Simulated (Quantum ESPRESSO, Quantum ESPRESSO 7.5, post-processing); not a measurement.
## 1T-HfSSe, 1 layer, stepped through the field along the normal

Aim: how the results for 1T-HfSSe, 1 layer change with the field along the normal.

Calculated with Quantum ESPRESSO 7.5; plane-wave DFT, PBE, GBRV ultrasoft pseudopotentials (geometry by pw.x at PBE-D3(BJ), GBRV ultrasoft).

Most raw output is cut from this account.

## Step 1: Starting point

The cell holds 3 atoms: 1 Se, 1 Hf and 1 S. Its edges and angles: a = 3.700 Å, b = 3.700 Å, c = 20.362 Å, α = 90.0°, β = 90.0°, γ = 120.0°. It derives from HfSSe. Vacuum lies along c.

As a file:

```cif
data_structure
_symmetry_space_group_name_H-M 'P 1'
_symmetry_Int_Tables_number 1
_cell_length_a 3.7000
_cell_length_b 3.7000
_cell_length_c 20.3621
_cell_angle_alpha 90.000
_cell_angle_beta 90.000
_cell_angle_gamma 120.000
_cell_volume 241.41
loop_
_atom_site_label
_atom_site_type_symbol
_atom_site_fract_x
_atom_site_fract_y
_atom_site_fract_z
_atom_site_occupancy
Se1 Se 0.66667 0.33333 0.41744 1
Hf2 Hf 0.00000 0.00000 0.50596 1
S3 S 0.33333 0.66667 0.58256 1
```

Set-up: Cell and atoms are relaxed without a field with a D3(BJ) correction and then held. Sawtooth field with dipole correction, 17 Å of vacuum in the starting cell, Fermi-Dirac smearing of 0.002 Ry; bands along a path at each field.

Members -0.05, 0.1, -0.1, 0.2, -0.2, 0.3 and -0.3 took the same steps and show in the table alone.

This sheet is a model structure: its symmetry is held, and its stability is not tested here.

## Step 2: Relaxing cell and ions of the reference

What the set-up leaves free in this member is relaxed.

Input file ref.relax.in:

```
&control
  prefix = 'ref.relax'
  outdir = './out'
  pseudo_dir = './pseudo'
  nstep = 80
  forc_conv_thr = 0.0004
  calculation = 'vc-relax'
  etot_conv_thr = 1e-06
/
&system
  ibrav = 0
  nat = 3
  ntyp = 3
  ecutwfc = 50
  ecutrho = 250
  vdw_corr = 'grimme-d3'
  dftd3_version = 4
  occupations = 'smearing'
  smearing = 'fd'
  degauss = 0.004
/
&electrons
  conv_thr = 1e-09
  mixing_beta = 0.4
  electron_maxstep = 120
  mixing_mode = 'plain'
/
&ions
/
&cell
  cell_dofree = '2Dxy'
  press_conv_thr = 0.3
/
ATOMIC_SPECIES
  Se  78.9710  se_pbe_v1.uspp.F.UPF
  Hf  178.4900  hf_pbe_v1.uspp.F.UPF
  S   32.0600  s_pbe_v1.4.uspp.F.UPF
CELL_PARAMETERS angstrom
  3.70000000000000 0.00000000000000 0.00000000000000
  -1.85000000000000 3.20429399400242 0.00000000000000
  0.00000000000000 0.00000000000000 20.36212157517727
ATOMIC_POSITIONS crystal
  Se  0.666666666700 0.333333333300 0.417441766499
  Hf  0.000000000000 0.000000000000 0.505959690732
  S   0.333333333300 0.666666666700 0.582558233501
K_POINTS automatic
  12 12 1 0 0 0
```

Launch:

```
> OMP_NUM_THREADS=1 mpirun -n 4 pw.x -nk 4 -in ref.relax.in > ref.relax.out
```

The job ended after 5.3 min (4 MPI ranks of AMD EPYC 7R13 (Zen 3), shared host; peak memory 1.2 GiB).

Step by step:

```csv
step,energy less that of the first step (eV),largest force (eV/Å),volume (Å³)
1,0.0000,1.8237,241.41
2,-0.1346,1.4354,239.85
3,-0.2435,0.9690,238.17
4,-0.3225,0.2236,235.80
5,-0.3257,0.0295,235.44
6,-0.3261,0.0238,235.66
7,-0.3265,0.0187,235.90
8,-0.3271,0.0171,236.26
9,-0.3277,0.0160,236.80
10,-0.3284,0.0114,237.61
11,-0.3286,0.0060,238.52
12,-0.3286,0.0031,238.54
13,-0.3294,0.0025,238.54
```

```csv
cell as run,before,after,change
a (Å),3.700,3.678,-0.6 %
b (Å),3.700,3.678,-0.6 %
```

The atoms that moved most (Å, along periodic axes as changes of fractional coordinates times the final cell, across vacuum about the mean position):

```csv
atom,dx,dy,dz,length
Se1,0.000,0.000,0.167,0.167
S3,0.000,0.000,-0.165,0.165
```

Final coordinates:

```cif
data_structure
_symmetry_space_group_name_H-M 'P 1'
_symmetry_Int_Tables_number 1
_cell_length_a 3.6779
_cell_length_b 3.6779
_cell_length_c 20.3621
_cell_angle_alpha 90.000
_cell_angle_beta 90.000
_cell_angle_gamma 120.000
_cell_volume 238.54
loop_
_atom_site_label
_atom_site_type_symbol
_atom_site_fract_x
_atom_site_fract_y
_atom_site_fract_z
_atom_site_occupancy
Se1 Se 0.66667 0.33333 0.42566 1
Hf2 Hf 0.00000 0.00000 0.50583 1
S3 S 0.33333 0.66667 0.57447 1
```

 The last row is no step: it is a fresh SCF in the final cell with a new plane-wave basis, -1 meV from the row before.

Read from the output:

```
free energy  : -3089.0607 eV
Fermi energy : -1.422 eV
```

## Step 3: Ground state, 0 V/Å

The self-consistent run of this member.

Level of this step: plane-wave DFT, PBE, GBRV ultrasoft pseudopotentials (Quantum ESPRESSO 7.5).

Input file m0.scf.in:

```
&control
  prefix = 'm0.scf'
  outdir = './out'
  pseudo_dir = './pseudo'
  calculation = 'scf'
  tprnfor = .true.
  tefield = .true.
  dipfield = .true.
/
&system
  ibrav = 0
  nat = 3
  ntyp = 3
  ecutwfc = 40
  ecutrho = 200
  occupations = 'smearing'
  smearing = 'fd'
  degauss = 0.002
  edir = 3
  emaxpos = 0.97
  eopreg = 0.04
  eamp = 0.0
  nbnd = 18
/
&electrons
  conv_thr = 1e-09
  mixing_beta = 0.4
  electron_maxstep = 120
  mixing_mode = 'plain'
/
ATOMIC_SPECIES
  Se  78.9710  se_pbe_v1.uspp.F.UPF
  Hf  178.4900  hf_pbe_v1.uspp.F.UPF
  S   32.0600  s_pbe_v1.4.uspp.F.UPF
CELL_PARAMETERS angstrom
  3.67791337200000 0.00000000000000 0.00000000000000
  -1.83895668600000 3.18516641300000 0.00000000000000
  0.00000000000000 0.00000000000000 20.36212157500000
ATOMIC_POSITIONS crystal
  Se  0.666666666700 0.333333333300 0.425662042700
  Hf  0.000000000000 0.000000000000 0.505825737200
  S   0.333333333300 0.666666666700 0.574471910900
K_POINTS automatic
  12 12 1 0 0 0
```

Launch:

```
> OMP_NUM_THREADS=1 mpirun -n 4 pw.x -nk 4 -in m0.scf.in > m0.scf.out
```

Elapsed: 52 s, on 4 MPI ranks; peak memory 0.97 GiB.

This step gave:

- free energy: -3088.3333 eV
- Fermi energy: -1.409 eV
- dipole along the normal: 9.79e-4 e·Å
- valence top, on the run's zero: -1.784 eV
- conduction bottom, on the run's zero: -1.013 eV
- gap by band count: 0.7713 eV

## Step 4: Electrostatic potential, 0 V/Å

plot_num = 11 writes the bare and Hartree potential, from which vacuum levels or, in a crystal, the mean potential are read.

Input file m0.pot.in:

```
&inputpp
  prefix = 'm0.scf'
  outdir = './out'
  filplot = 'm0.pot.dat'
  plot_num = 11
/
```

Launch:

```
> OMP_NUM_THREADS=1 mpirun -n 4 pp.x -in m0.pot.in > m0.pot.out
```

Wall time 1.9 s (4 MPI ranks); peak memory 0.16 GiB.

Read from the output:

| Quantity | Value |
| --- | --- |
| slope of the potential above | 2.08e-5 eV/Å |
| upper vacuum line continued to the top atoms, over the valence top | 5.746 eV |
| slope of the potential below | -2.32e-5 eV/Å |
| lower vacuum line continued to the bottom atoms, over the valence top | 5.761 eV |
| vacuum level at the upper face over the valence top of the mesh | 5.746 eV |
| vacuum level at the lower face over the valence top of the mesh | 5.761 eV |

Electrostatic potential energy of an electron, with the sawtooth; zero at the highest filled level of the SCF mesh. Table of potential energy, planar mean by z:

```csv
z (Å),"potential energy, planar mean (eV)"
0.0,5.76
0.5,5.76
1.0,5.76
1.5,5.76
2.0,5.76
2.5,5.76
3.0,5.76
3.5,5.76
4.0,5.76
4.5,5.76
5.0,5.76
5.5,5.76
6.0,5.75
6.5,5.70
7.0,5.47
7.5,4.44
8.0,-0.185
8.5,-10.4
9.0,-9.24
9.5,-4.45
10.0,-5.35
10.5,-5.43
11.0,-6.05
11.5,-9.44
12.0,-5.98
12.5,2.57
13.0,5.09
13.5,5.61
14.0,5.72
14.5,5.74
15.0,5.74
15.5,5.75
16.0,5.75
16.5,5.75
17.0,5.75
17.5,5.75
18.0,5.75
18.5,5.75
19.0,5.75
19.5,5.75
20.0,5.75
```

## Step 5: Bands along a path, 0 V/Å

Bands along a path place the edges.

m0.bands.in is the input of step 3 with these lines changed:

```diff
@@ -1,7 +1,6 @@
 &control
-  prefix = 'm0.scf'
+  prefix = 'm0.bands'
   outdir = './out'
   pseudo_dir = './pseudo'
-  calculation = 'scf'
-  tprnfor = .true.
+  calculation = 'bands'
   tefield = .true.
@@ -25,6 +24,6 @@
 &electrons
-  conv_thr = 1e-09
+  conv_thr = 1e-07
   mixing_beta = 0.4
   electron_maxstep = 120
-  mixing_mode = 'plain'
+  mixing_mode = 'local-TF'
 /
@@ -42,3 +41,7 @@
   S   0.333333333300 0.666666666700 0.574471910900
-K_POINTS automatic
-  12 12 1 0 0 0
+K_POINTS crystal_b
+4
+  0.0000000000 0.0000000000 0.0000000000 10
+  0.5000000000 0.0000000000 0.0000000000 10
+  0.3333333333 0.3333333333 0.0000000000 10
+  0.0000000000 0.0000000000 0.0000000000 1
```

Launch:

```
> cp -r out/m0.scf.save out/m0.bands.save
> cp out/m0.scf.xml out/m0.bands.xml
> OMP_NUM_THREADS=1 mpirun -n 4 pw.x -nk 4 -in m0.bands.in > m0.bands.out
```

Wall time 18 s (4 MPI ranks); peak memory 0.39 GiB; 69 s of CPU time.

Band numbers count within the set of bands kept for display. Electronic bands along the path, in eV, zero at the highest filled level of the SCF mesh; v1 is the highest filled band, c1 the lowest empty one:

```csv
point,v4,v3,v2,v1,c1,c2,c3,c4
Γ,-2.85,-1.28,0.00,0.00,1.63,1.63,2.21,4.35
halfway,-2.68,-2.60,-0.93,-0.91,1.18,2.88,3.08,4.45
M,-2.74,-2.66,-1.64,-1.13,0.77,3.59,3.68,5.44
halfway,-2.89,-2.49,-2.11,-1.70,1.63,3.30,3.48,5.01
K,-3.56,-2.30,-2.18,-2.08,2.37,2.93,3.19,5.24
halfway,-2.97,-2.50,-1.61,-0.93,1.85,2.26,3.55,4.48
Γ,-2.85,-1.28,0.00,0.00,1.63,1.63,2.21,4.35
```

Along this path the valence top lies at Γ and the conduction bottom at M.

## Step 6: SCF with pw.x, 0.05 V/Å

m1.scf.in is the input of step 3 with these lines changed:

```diff
@@ -1,3 +1,3 @@
 &control
-  prefix = 'm0.scf'
+  prefix = 'm1.scf'
   outdir = './out'
@@ -21,3 +21,3 @@
   eopreg = 0.04
-  eamp = 0.0
+  eamp = 0.00097235
   nbnd = 18
@@ -29,2 +29,3 @@
   mixing_mode = 'plain'
+  startingpot = 'file'
 /
```

Launch:

```
> cp -r out/m0.scf.save out/m1.scf.save
> OMP_NUM_THREADS=1 mpirun -n 4 pw.x -nk 4 -in m1.scf.in > m1.scf.out
```

Elapsed: 43 s, on 4 MPI ranks; peak memory 0.81 GiB; 2.9 min of CPU time.

Numbers from this step:

```
free energy                          : -3088.3337 eV
Fermi energy                         : -1.404 eV
dipole along the normal              : 0.01711 e·Å
valence top, on the run's zero       : -1.780 eV
conduction bottom, on the run's zero : -1.006 eV
gap by band count                    : 0.7739 eV
```

## Step 7: Self-consistent run, 0.4 V/Å

m9.scf.in is the input of step 6 with these lines changed:

```diff
@@ -1,3 +1,3 @@
 &control
-  prefix = 'm1.scf'
+  prefix = 'm9.scf'
   outdir = './out'
@@ -21,3 +21,3 @@
   eopreg = 0.04
-  eamp = 0.00097235
+  eamp = 0.00777876
   nbnd = 18
```

Launch:

```
> cp -r out/m0.scf.save out/m9.scf.save
> OMP_NUM_THREADS=1 mpirun -n 4 pw.x -nk 4 -in m9.scf.in > m9.scf.out
```

Run time: 49 s. Hardware: 4 MPI ranks; peak memory 0.82 GiB; 3.3 min of CPU time.

Read from the output:

* free energy: -3088.3594 eV
* Fermi energy: -1.374 eV
* dipole along the normal: 0.1299 e·Å
* valence top, on the run's zero: -1.760 eV
* conduction bottom, on the run's zero: -0.9671 eV
* gap by band count: 0.7925 eV

## Step 8: SCF with pw.x, -0.4 V/Å

m10.scf.in is the input of step 7 with these lines changed:

```diff
@@ -1,3 +1,3 @@
 &control
-  prefix = 'm9.scf'
+  prefix = 'm10.scf'
   outdir = './out'
@@ -21,3 +21,3 @@
   eopreg = 0.04
-  eamp = 0.00777876
+  eamp = -0.00777876
   nbnd = 18
```

Launch:

```
> cp -r out/m0.scf.save out/m10.scf.save
> OMP_NUM_THREADS=1 mpirun -n 4 pw.x -nk 4 -in m10.scf.in > m10.scf.out
```

Elapsed: 50 s, on 4 MPI ranks; peak memory 0.73 GiB.

This step gave:

```
free energy                          : -3088.3586 eV
Fermi energy                         : -1.457 eV
dipole along the normal              : -0.1278 e·Å
valence top, on the run's zero       : -1.822 eV
conduction bottom, on the run's zero : -1.071 eV
gap by band count                    : 0.7512 eV
```

## Step 9: The series side by side

The series in one table, energies over the lowest:

```csv
the field along the normal,dipole (e Å),gap along the path (eV),"upper vacuum line at the top atoms, over the zero (eV)","lower vacuum line at the bottom atoms, over the zero (eV)",energy (eV)
-0.4 V/Å,-0.1278,0.7512,6.106,5.345,0.0008
-0.3 V/Å,-0.09552,0.756,6.014,5.447,0.0120
-0.2 V/Å,-0.06335,0.761,5.923,5.551,0.0199
-0.1 V/Å,-0.03123,0.7662,5.834,5.655,0.0246
-0.05 V/Å,-0.01505,0.7685,5.789,5.708,0.0258
0 V/Å,0.0009785,0.7713,5.746,5.761,0.0262
0.05 V/Å,0.01711,0.7737,5.702,5.815,0.0257
0.1 V/Å,0.03321,0.7763,5.659,5.868,0.0244
0.2 V/Å,0.06535,0.7818,5.573,5.976,0.0195
0.3 V/Å,0.0976,0.7871,5.488,6.086,0.0114
0.4 V/Å,0.1299,0.7924,5.404,6.198,0.0000
```

## Step 10: Worked from the printed numbers

4πα/A = 180.95 × 0.3221 e Å²/V / 11.715 Å² = 4.97 Å.

In linear response the energy changes by −(p₀ + p)E/2: at 0.2 V/Å, −(0.0010 + 0.0654) × 0.2/2 = -0.0066 eV; the runs give -0.0066 eV.

## Step 11: Outcome

```json
{"4πα/A from the weak fields": "4.97 Å", "gap along the path, at -0.4 V/Å and at 0.4 V/Å": "0.75, 0.79 eV", "upper vacuum line at the top atoms, over the zero, at -0.4 V/Å and at 0.4 V/Å": "6.11, 5.40 eV", "lower vacuum line at the bottom atoms, over the zero, at -0.4 V/Å and at 0.4 V/Å": "5.34, 6.20 eV"}
```

The series holds 11 members; 4πα/A from the weak fields: 4.97 Å (PBE, GBRV ultrasoft). The strongest fields leave the weak-field line by 0.1 % of the induced dipole. From -0.4 V/Å to 0.4 V/Å the gap along the path rises from 0.75 to 0.79 eV. From -0.4 V/Å to 0.4 V/Å the upper vacuum line at the top atoms, over the zero falls from 6.11 to 5.40 eV. From -0.4 V/Å to 0.4 V/Å the lower vacuum line at the bottom atoms, over the zero rises from 5.34 to 6.20 eV. Ions are held; semilocal gaps are too small; in strong fields empty levels can belong to the vacuum.

[Logs are printed without paths, hosts, clocks, repeated set-up lines and the standing remarks that a program may print on its own settings, such as how far it seeks lower states.]

[Hosts, paths, dates, database ids (printed as entryN), source tags and the programs' standing remarks are cut or masked in the printed files.]

[Maps of the electrostatic potential energy from the unnamed code leave out the sawtooth potential of an applied field or a dipole correction, so their vacuum need not be flat; planar profiles and work functions include it.]
